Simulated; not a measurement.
## Simulated STM of Cr(110)-(2x1) missing row

Wanted: filled- and empty-state images of Cr(110)-(2x1) missing row.

Program: an electronic-structure code. Level of theory: plane-wave DFT, PBE-D3(BJ), built-in PAW, in the first sound run; inputs show where later runs differ. Results are calculated unless marked as measured.

## (1) Set-up

The cell holds 7 atoms: 7 Cr. Its edges and angles: a = 4.988 Å, b = 2.494 Å, c = 23.109 Å, α = 90.0°, β = 90.0°, γ = 70.5°. Vacuum lies along c.

## (2) Relaxation

The structure is relaxed first, because levels and dipoles at a surface follow the positions of the outer atoms.

The input, input.yaml:

```yaml
crystal:
  lattice:
    - [4.9883063258, 0.0, 0.0]
    - [0.8313843876, 2.3515101531, 0.0]
    - [0.0, 0.0, 23.1094025895]
  atoms:
    - { symbol: Cr, position: [0.0, 0.0, 0.3678156528] }
    - { symbol: Cr, position: [0.5, 0.0, 0.3678156528] }
    - { symbol: Cr, position: [0.25, 0.5, 0.4559385509] }
    - { symbol: Cr, position: [0.75, 0.5, 0.4559385509] }
    - { symbol: Cr, position: [0.0, 0.0, 0.5440614491] }
    - { symbol: Cr, position: [0.5, 0.0, 0.5440614491] }
    - { symbol: Cr, position: [0.25, 0.5, 0.6321843472] }
kpoints:
  mp_grid: { grid: [6, 12, 1] }
hamiltonian:
  xc: pbe
  dispersion: d3bj
scf:
  occupations: { method: fermi_dirac, width: 0.1 }
  convergence: { dr2_threshold: 1.0e-08 }
efield:
  axis: 3
  dipole_correction: true
  ramp_position: 0.97
  ramp_width: 0.06
relax:
  f_tol: 0.015
  max_steps: 90
  constraints: [{ sites: [0, 1, 2, 3] }]
output:
  write_potential: true
  write_density: true
  volumetric_format: npy
```

The run is started by

```
dft run input.yaml --threads 4 --pin off --max-ram 6144MiB --backend cpu --events-out ev --progress --plain --runs-dir out
```

Numbers of over 12 decimals in the logs are rounded to 6 here.

Log:

```text
Engine: dft, aarch64-unknown-linux-gnu
Pseudopotentials: kind: paw
Pseudopotential: Cr, paw, valence charge 14, recommended cutoff 420 eV (normal), Cr.paw
Functional definition: PBE
  parameter kappa = 0.804
  parameter beta = 0.066725
  exchange = pbe_x(kappa = kappa, mu = beta*pi^2/3)
  correlation = pbe_c(beta = beta)
Crystal: 7 atoms, lattice volume = 271.075 Å³
Basis set: ecut = 420 eV, 5275 PW (Γ), exchange–correlation on 72×36×320 points (8 copies of the dense FFT grid, shifted against one another)
Bands: 59, of which v1, the nominal top of the filled ones, is band 49 counted from 1 (48 counted from 0)
Symmetry: 2 space group operations
Space group: P2 (ITA 3), of the structure as read, at distance tolerance 6.5e-5 Å
k-points: 38 of 72
Non-local potential: Cr, projectors of the file, l = 0: 3, l = 1: 2, l = 2: 3, l = 3: 1
PAW form: soft (Blöchl's): semilocal exchange-correlation on the pseudo side does not see the compensation charge
PAW one-centre angular grid: Cr, 590 points (default); XC on 64 Gauss nodes
Initial density: superposition of atomic densities (neutral atoms: chi_scale 0, normalization atom), corrected by the library's trained network
Initial wavefunctions: pseudopotential atomic-orbital guess
Functional: x = pbe(κ = 0.804, μ = 0.219515), c = pbe(β = 0.066725)
SCF iter   1: F=—  HF=-23640.497938 eV  |F-HF|=—  |Δ(HF+E_count)|=         —  Δρ=1.02e-2  dr2=1.55e0  ethr=1.77e-3  p=0.066 e·Å  D=4.39e-2 V/Å  ΔV_dip=-1.01 eV  dr2_dipole=5.19e-1  V_vac-E_F(+/−)=3.60/4.62 eV  ⟨swp⟩=8.7  Hψ=9875  notcnv=0
efield: sawtooth ramp at fractional position 0.9700 (set: `efield.ramp_position`, or a place that a band, a saddle search or an elastic batch's reference lends), width 0.0600; the density the first Hamiltonian is built on has a dipole p = 0.066 e·Å; the dipole correction subtracts the counter field D = 4.39e-2 V/Å, which shifts the + side's vacuum level by -1.01 eV against the − side's; the planar-averaged density in the ramp window peaks in size at 3.4e-5 e/Å³
preconditioner: auto → LDOS  [metal: Δε(μ)=0.047 eV  Ē_g=2.803 eV  σ=0.100 eV  W_gap=0.12  n_scr=42 (ndim 8)  ℏωp=14.6 eV  f_vac=0.596  D(μ)=9.16/eV (n_scr^D=48)  β→1.0]
SCF iter   2: F=—  HF=-23640.495639 eV  |F-HF|=—  |Δ(HF+E_count)|=   2.30e-3  Δρ=7.13e-3  dr2=1.88e-1  ethr=1.59e-3  p=0.075 e·Å  D=5.00e-2 V/Å  ΔV_dip=-1.16 eV  dr2_dipole=8.84e-3  V_vac-E_F(+/−)=3.72/4.87 eV  ⟨swp⟩=1.9  Hψ=2733  notcnv=0
SCF iter   3: F=—  HF=-23640.484136 eV  |F-HF|=—  |Δ(HF+E_count)|=   1.15e-2  Δρ=2.45e-3  dr2=2.90e-2  ethr=1.92e-4  p=0.073 e·Å  D=4.87e-2 V/Å  ΔV_dip=-1.12 eV  dr2_dipole=3.64e-3  V_vac-E_F(+/−)=3.71/4.84 eV  ⟨swp⟩=2.7  Hψ=3340  notcnv=0
SCF iter   4: F=—  HF=-23640.482954 eV  |F-HF|=—  |Δ(HF+E_count)|=   1.18e-3  Δρ=3.41e-4  dr2=5.03e-4  ethr=2.96e-5  p=0.075 e·Å  D=5.00e-2 V/Å  ΔV_dip=-1.16 eV  dr2_dipole=5.80e-5  V_vac-E_F(+/−)=3.72/4.87 eV  ⟨swp⟩=2.0  Hψ=2887  notcnv=0
SCF iter   5: F=—  HF=-23640.482923 eV  |F-HF|=—  |Δ(HF+E_count)|=   3.12e-5  Δρ=9.28e-5  dr2=7.95e-5  ethr=5.13e-7  p=0.075 e·Å  D=5.03e-2 V/Å  ΔV_dip=-1.16 eV  dr2_dipole=2.61e-5  V_vac-E_F(+/−)=3.72/4.88 eV  ⟨swp⟩=2.8  Hψ=3754  notcnv=0
SCF iter   6: F=—  HF=-23640.483001 eV  |F-HF|=—  |Δ(HF+E_count)|=   7.82e-5  Δρ=3.63e-5  dr2=8.54e-6  ethr=8.11e-8  p=0.076 e·Å  D=5.08e-2 V/Å  ΔV_dip=-1.17 eV  dr2_dipole=9.33e-7  V_vac-E_F(+/−)=3.72/4.89 eV  ⟨swp⟩=2.0  Hψ=3000  notcnv=0
SCF iter   7: F=—  HF=-23640.483176 eV  |F-HF|=—  |Δ(HF+E_count)|=   1.75e-4  Δρ=3.30e-5  dr2=7.10e-6  ethr=8.71e-9  p=0.077 e·Å  D=5.11e-2 V/Å  ΔV_dip=-1.18 eV  dr2_dipole=1.05e-6  V_vac-E_F(+/−)=3.72/4.90 eV  ⟨swp⟩=2.8  Hψ=3684  notcnv=0
SCF iter   8: F=—  HF=-23640.483177 eV  |F-HF|=—  |Δ(HF+E_count)|=   7.60e-7  Δρ=1.04e-5  dr2=5.32e-7  ethr=7.24e-9  p=0.077 e·Å  D=5.12e-2 V/Å  ΔV_dip=-1.18 eV  dr2_dipole=2.72e-8  V_vac-E_F(+/−)=3.72/4.90 eV  ⟨swp⟩=1.8  Hψ=2420  notcnv=0
SCF iter   9: F=—  HF=-23640.483177 eV  |F-HF|=—  |Δ(HF+E_count)|=   3.41e-7  Δρ=3.32e-6  dr2=4.21e-8  ethr=5.43e-10  p=0.077 e·Å  D=5.12e-2 V/Å  ΔV_dip=-1.18 eV  dr2_dipole=1.30e-9  V_vac-E_F(+/−)=3.72/4.90 eV  ⟨swp⟩=2.6  Hψ=3555  notcnv=0
SCF iter  10: F=—  HF=-23640.483177 eV  |F-HF|=—  |Δ(HF+E_count)|=   3.00e-8  Δρ=2.82e-6  dr2=6.25e-8  ethr=1.02e-11  p=0.077 e·Å  D=5.12e-2 V/Å  ΔV_dip=-1.18 eV  dr2_dipole=1.50e-8  V_vac-E_F(+/−)=3.72/4.90 eV  ⟨swp⟩=10.9  Hψ=16378  notcnv=0
SCF iter  11: F=—  HF=-23640.483177 eV  |F-HF|=—  |Δ(HF+E_count)|=   3.91e-9  Δρ=1.73e-6  dr2=1.77e-8  ethr=4.30e-11  p=0.077 e·Å  D=5.12e-2 V/Å  ΔV_dip=-1.18 eV  dr2_dipole=3.17e-9  V_vac-E_F(+/−)=3.72/4.90 eV  ⟨swp⟩=1.0  Hψ=2260  notcnv=0
SCF iter  12: F=-23640.483177 eV  HF=-23640.483177 eV  |F-HF|=4.00e-11  |Δ(HF+E_count)|=  3.13e-10  Δρ=5.36e-7  dr2=1.44e-9  ethr=1.02e-11  p=0.077 e·Å  D=5.12e-2 V/Å  ΔV_dip=-1.18 eV  dr2_dipole=1.99e-10  V_vac-E_F(+/−)=3.72/4.90 eV  ⟨swp⟩=9.8  Hψ=13389  notcnv=0
SCF 1 converged in 12 iterations: F = -23640.483177 eV  dr2 = 1.44e-9
  greatest PAW one-centre occupation: 1.000 electrons in one spin orbital (limit 2), on the Cr atom at site 3 (counted from 0), in its partial waves of l = 0
relax step   1: F+E_penalty+E_count = -23640.48317733 eV  Δ(F+E_penalty+E_count) = +0.000e0 eV  max|allowed force component| = 2.557e0 eV/Å  Δτ_max = 0.0000 Å  (12 SCF iters, accepted)
Initial density: handed on by an earlier stage of this run
Initial wavefunctions: those handed on with the density
SCF iter   1: F=—  HF=-23641.014986 eV  |F-HF|=—  |Δ(HF+E_count)|=         —  Δρ=2.57e-2  dr2=4.51e0  ethr=3.10e-3  p=0.077 e·Å  D=5.12e-2 V/Å  ΔV_dip=-1.18 eV  dr2_dipole=4.04e-1  V_vac-E_F(+/−)=3.71/4.89 eV  ⟨swp⟩=4.0  Hψ=5089  notcnv=0
efield: sawtooth ramp at fractional position 0.9700 (set: `efield.ramp_position`, or a place that a band, a saddle search or an elastic batch's reference lends), width 0.0600; the density the first Hamiltonian is built on has a dipole p = 0.077 e·Å; the dipole correction subtracts the counter field D = 5.12e-2 V/Å, which shifts the + side's vacuum level by -1.18 eV against the − side's; the planar-averaged density in the ramp window peaks in size at 1.5e-5 e/Å³
preconditioner: auto → LDOS  [metal: Δε(μ)=0.015 eV  Ē_g=2.899 eV  σ=0.100 eV  W_gap=0.04  n_scr=42 (ndim 8)  ℏωp=14.6 eV  f_vac=0.603  D(μ)=8.91/eV (n_scr^D=46)  β→1.0]
SCF iter   2: F=—  HF=-23640.947838 eV  |F-HF|=—  |Δ(HF+E_count)|=   6.71e-2  Δρ=1.83e-2  dr2=1.32e0  ethr=3.10e-3  p=0.083 e·Å  D=5.56e-2 V/Å  ΔV_dip=-1.28 eV  dr2_dipole=6.00e-2  V_vac-E_F(+/−)=3.63/4.91 eV  ⟨swp⟩=2.0  Hψ=2791  notcnv=0
[...]
SCF iter  11: F=—  HF=-23641.064903 eV  |F-HF|=—  |Δ(HF+E_count)|=   2.99e-8  Δρ=3.36e-6  dr2=4.99e-8  ethr=5.33e-10  p=0.079 e·Å  D=5.27e-2 V/Å  ΔV_dip=-1.22 eV  dr2_dipole=2.89e-9  V_vac-E_F(+/−)=3.66/4.88 eV  ⟨swp⟩=2.5  Hψ=3158  notcnv=0
SCF iter  12: F=-23641.064903 eV  HF=-23641.064903 eV  |F-HF|=1.66e-8  |Δ(HF+E_count)|=   6.78e-8  Δρ=1.17e-6  dr2=6.94e-9  ethr=1.02e-11  p=0.079 e·Å  D=5.27e-2 V/Å  ΔV_dip=-1.22 eV  dr2_dipole=1.42e-9  V_vac-E_F(+/−)=3.66/4.88 eV  ⟨swp⟩=10.8  Hψ=15926  notcnv=0
SCF 3 converged in 12 iterations: F = -23641.064903 eV  dr2 = 6.94e-9
  greatest PAW one-centre occupation: 1.000 electrons in one spin orbital (limit 2), on the Cr atom at site 2 (counted from 0), in its partial waves of l = 0
relax step   3: F+E_penalty+E_count = -23641.06490295 eV  Δ(F+E_penalty+E_count) = -1.843e-1 eV  max|allowed force component| = 1.335e-1 eV/Å  Δτ_max = 0.1978 Å  (12 SCF iters, accepted)
[...]
relax step   4: F+E_penalty+E_count = -23641.06885798 eV  Δ(F+E_penalty+E_count) = -3.955e-3 eV  max|allowed force component| = 5.015e-2 eV/Å  Δτ_max = 0.0302 Å  (10 SCF iters, accepted)
SCF iter   1: F=—  HF=-23641.070115 eV  |F-HF|=—  |Δ(HF+E_count)|=         —  Δρ=2.10e-3  dr2=4.26e-2  ethr=3.06e-4  p=0.079 e·Å  D=5.26e-2 V/Å  ΔV_dip=-1.22 eV  dr2_dipole=6.08e-3  V_vac-E_F(+/−)=3.67/4.88 eV  ⟨swp⟩=1.4  Hψ=2939  notcnv=0
efield: sawtooth ramp at fractional position 0.9700 (set: `efield.ramp_position`, or a place that a band, a saddle search or an elastic batch's reference lends), width 0.0600; the density the first Hamiltonian is built on has a dipole p = 0.079 e·Å; the dipole correction subtracts the counter field D = 5.26e-2 V/Å, which shifts the + side's vacuum level by -1.22 eV against the − side's; the planar-averaged density in the ramp window peaks in size at 6.6e-6 e/Å³
preconditioner: auto → LDOS  [metal: Δε(μ)=0.004 eV  Ē_g=2.990 eV  σ=0.100 eV  W_gap=0.01  n_scr=42 (ndim 8)  ℏωp=14.6 eV  f_vac=0.611  D(μ)=8.40/eV (n_scr^D=46)  β→1.0]
SCF iter   2: F=—  HF=-23641.069321 eV  |F-HF|=—  |Δ(HF+E_count)|=   7.93e-4  Δρ=1.14e-3  dr2=5.49e-3  ethr=4.35e-5  p=0.078 e·Å  D=5.23e-2 V/Å  ΔV_dip=-1.21 eV  dr2_dipole=2.68e-5  V_vac-E_F(+/−)=3.67/4.88 eV  ⟨swp⟩=1.0  Hψ=2584  notcnv=0
SCF iter   3: F=—  HF=-23641.069219 eV  |F-HF|=—  |Δ(HF+E_count)|=   1.02e-4  Δρ=8.31e-4  dr2=2.66e-3  ethr=5.60e-6  p=0.078 e·Å  D=5.24e-2 V/Å  ΔV_dip=-1.21 eV  dr2_dipole=1.43e-4  V_vac-E_F(+/−)=3.67/4.88 eV  ⟨swp⟩=2.0  Hψ=2978  notcnv=0
SCF iter   4: F=—  HF=-23641.069096 eV  |F-HF|=—  |Δ(HF+E_count)|=   1.23e-4  Δρ=7.62e-5  dr2=1.56e-5  ethr=2.72e-6  p=0.079 e·Å  D=5.25e-2 V/Å  ΔV_dip=-1.21 eV  dr2_dipole=2.75e-7  V_vac-E_F(+/−)=3.67/4.88 eV  ⟨swp⟩=2.0  Hψ=2837  notcnv=0
SCF iter   5: F=—  HF=-23641.069085 eV  |F-HF|=—  |Δ(HF+E_count)|=   1.17e-5  Δρ=5.11e-5  dr2=9.21e-6  ethr=1.59e-8  p=0.079 e·Å  D=5.25e-2 V/Å  ΔV_dip=-1.21 eV  dr2_dipole=6.83e-8  V_vac-E_F(+/−)=3.67/4.88 eV  ⟨swp⟩=3.2  Hψ=4644  notcnv=0
SCF iter   6: F=—  HF=-23641.069260 eV  |F-HF|=—  |Δ(HF+E_count)|=   1.75e-4  Δρ=1.40e-5  dr2=8.18e-7  ethr=9.39e-9  p=0.079 e·Å  D=5.25e-2 V/Å  ΔV_dip=-1.21 eV  dr2_dipole=1.38e-8  V_vac-E_F(+/−)=3.67/4.88 eV  ⟨swp⟩=2.1  Hψ=2928  notcnv=0
SCF iter   7: F=—  HF=-23641.069260 eV  |F-HF|=—  |Δ(HF+E_count)|=   2.98e-7  Δρ=2.79e-6  dr2=5.59e-8  ethr=8.35e-10  p=0.079 e·Å  D=5.26e-2 V/Å  ΔV_dip=-1.22 eV  dr2_dipole=2.32e-8  V_vac-E_F(+/−)=3.67/4.88 eV  ⟨swp⟩=2.8  Hψ=4128  notcnv=0
SCF iter   8: F=—  HF=-23641.069260 eV  |F-HF|=—  |Δ(HF+E_count)|=   3.23e-8  Δρ=2.69e-6  dr2=4.28e-8  ethr=1.02e-11  p=0.079 e·Å  D=5.26e-2 V/Å  ΔV_dip=-1.22 eV  dr2_dipole=2.10e-9  V_vac-E_F(+/−)=3.67/4.88 eV  ⟨swp⟩=11.2  Hψ=16451  notcnv=0
SCF iter   9: F=—  HF=-23641.069260 eV  |F-HF|=—  |Δ(HF+E_count)|=   1.81e-9  Δρ=1.64e-6  dr2=1.39e-8  ethr=4.36e-11  p=0.079 e·Å  D=5.26e-2 V/Å  ΔV_dip=-1.22 eV  dr2_dipole=5.21e-10  V_vac-E_F(+/−)=3.67/4.88 eV  ⟨swp⟩=1.5  Hψ=2263  notcnv=0
SCF iter  10: F=-23641.069260 eV  HF=-23641.069260 eV  |F-HF|=1.78e-10  |Δ(HF+E_count)|=   4.13e-9  Δρ=6.99e-7  dr2=2.13e-9  ethr=1.02e-11  p=0.079 e·Å  D=5.26e-2 V/Å  ΔV_dip=-1.22 eV  dr2_dipole=1.24e-10  V_vac-E_F(+/−)=3.67/4.88 eV  ⟨swp⟩=9.5  Hψ=13080  notcnv=0
SCF 5 converged in 10 iterations: F = -23641.069260 eV  dr2 = 2.13e-9
relax step   5: F+E_penalty+E_count = -23641.06926021 eV  Δ(F+E_penalty+E_count) = -4.022e-4 eV  max|allowed force component| = 2.148e-3 eV/Å  Δτ_max = 0.0076 Å  (10 SCF iters, accepted)
NSCF: frozen V_eff on 38 k-points
the band table was solved once a step of the walk had ended and its energy, with any forces and stress, was formed, with the checks that follow a solve (9758 applications of the Hamiltonian). They found nothing against the state; the energy, forces and stress were not computed again (output.eigenvalues in the input reference)
SCF converged after 10 iterations
Free energy (F): -23641.069260 eV
Harris-Foulkes:  -23641.069260 eV  (|F-HF|=1.78e-10)
Internal energy: -23640.789186 eV  (E = F + TS)
E sigma→0 (E₀):  -23640.929223 eV
Entropy (-TS):   -0.280074 eV (-40.011 meV/atom)
Fermi energy:    2.921834 eV
Dipole field:    D = 0.052603 V/Å  (p = 0.078802 e·Å, saw-weighted, corrected)
Work function:   Φ+ = 3.6658 eV   Φ− = 4.8814 eV
Levels:          The Fermi level and band energies are counted from a zero that moves with the ramp; work functions are not
--- Per-component energies (eV) ---
  E_band       = -2606.620304
  E_kinetic    = 2397.713106
  E_local      = -147799.165566  (includes V_loc(G=0)·N_el)
  E_nonlocal   = 558.277492
  E_hartree    = 72580.115322
  E_xc         = -973.160441
  E_vxc        = -1240.934154  (∫ρ·V_xc dr)
  E_paw        = -8369.752737  (= ΣΔE_a)
  E_vpaw       = -1685.356338  (= ΣTr[D̂ρ^β])
  E_aug_tail   = 0.002622  (compensation charges beyond the density's cutoff)
  E_efield     = 0.002073  (sawtooth field / dipole correction)
  E_vefield    = 2.607935  (∫n·V_field dr)
  E_ewald      = 57967.640471
  E_disp       = -2.461527  (pairwise vdW)
  E_smearing   = -0.280074  (= −TS)
  E_closure    = 0.000000  (closes the sum)
  Σ components = -23641.069260   (vs F -23641.069260, Δ=0.00e0)
--- Forces (eV/Å), atoms counted from 1 ---
  atom   1  Cr    -0.00934331     0.13860911     0.86670737
  atom   2  Cr     0.00934331    -0.13860911     0.86670737
  atom   3  Cr     0.00000000     0.00000000    -0.71248545
  atom   4  Cr     0.00000000     0.00000000    -1.02337026
  atom   5  Cr     0.00060004    -0.00214803     0.00124956
  atom   6  Cr    -0.00060004     0.00214803     0.00124956
  atom   7  Cr     0.00000000     0.00000000    -0.00003070
  max |Σ_I F_I| component: 2.74e-5 eV/Å
--- Band table (eV; the first three rows and the last of 38) ---
  k-point 0: bands = [... 45 lower, 2.0777, 2.2469, 2.8211, 3.0946, 3.4472, 3.6616, 3.8362, 3.9852, ... 6 higher]
  k-point 1: bands = [... 45 lower, 2.0867, 2.1656, 2.7576, 2.8501, 3.0656, 3.4467, 3.6256, 3.7247, ... 6 higher]
  k-point 2: bands = [... 45 lower, 1.9662, 2.2404, 2.3012, 2.5130, 2.8256, 2.9603, 3.3228, 3.4987, ... 6 higher]
  k-point 37: bands = [... 45 lower, 2.3134, 2.4047, 2.4952, 2.6868, 3.2361, 3.2619, 3.5666, 3.6704, ... 6 higher]
--- Relaxed structure (5 steps of the walk, 5 accepted, 0 SCFs on fresh bases) ---
  F+E_penalty+E_count = -23641.06926021 eV   max|allowed force component| = 2.148e-3 eV/Å
  atoms:
    - { symbol: Cr, position: [0.0, 0.0, 0.3678156528] }
    - { symbol: Cr, position: [0.500000, 0.0, 0.3678156528] }
    - { symbol: Cr, position: [0.250000, 0.5, 0.4559385509] }
    - { symbol: Cr, position: [0.75, 0.5, 0.4559385509] }
    - { symbol: Cr, position: [-0.00115556, -0.017418, 0.542465] }
    - { symbol: Cr, position: [0.501156, 0.017418, 0.542465] }
    - { symbol: Cr, position: [0.250000, 0.5, 0.614565] }
```

Elapsed: 87 s, on 4 threads of Arm Neoverse V1, shared host; peak memory 0.83 GiB; 5.7 min of CPU time.

This run has no spin polarisation, although Cr can carry a moment.

Step by step:

```csv
step,energy less that of the first step (eV),largest force component (eV/Å)
1,0.0000,2.5567
2,-0.3974,1.5595
3,-0.5817,0.1335
4,-0.5857,0.0501
5,-0.5861,0.0021
```

Forces are held to the 2 operations that the run works with; a distortion that breaks them can't arise in this run.

The atoms that moved most (Å):

```csv
atom,dx,dy,dz,length
Cr7,0.000,0.000,-0.407,0.407
Cr6,0.020,0.041,-0.037,0.059
Cr5,-0.020,-0.041,-0.037,0.059
```

Numbers from this step:

```yaml
energy_at_zero_smearing: -23640.9292 eV
work_function_upper_face: 3.666 eV
work_function_lower_face: 4.881 eV
dipole_along_the_normal: 0.07880 e·Å
step_between_the_vacuum_levels: -1.216 eV
```

The relaxation took 5 steps and lowered the energy by 0.59 eV; the largest force on the free atoms ends at 0.0021 eV/Å.

The work function of the upper face is 3.67 eV.

(Continued in part 2 of 4.)

[Logs are printed without paths, hosts, clocks, repeated set-up lines and the standing remarks that a program may print on its own settings, such as how far it seeks lower states.]

[Hosts, paths, dates, database ids (printed as entryN), source tags and the programs' standing remarks are cut or masked in the printed files.]
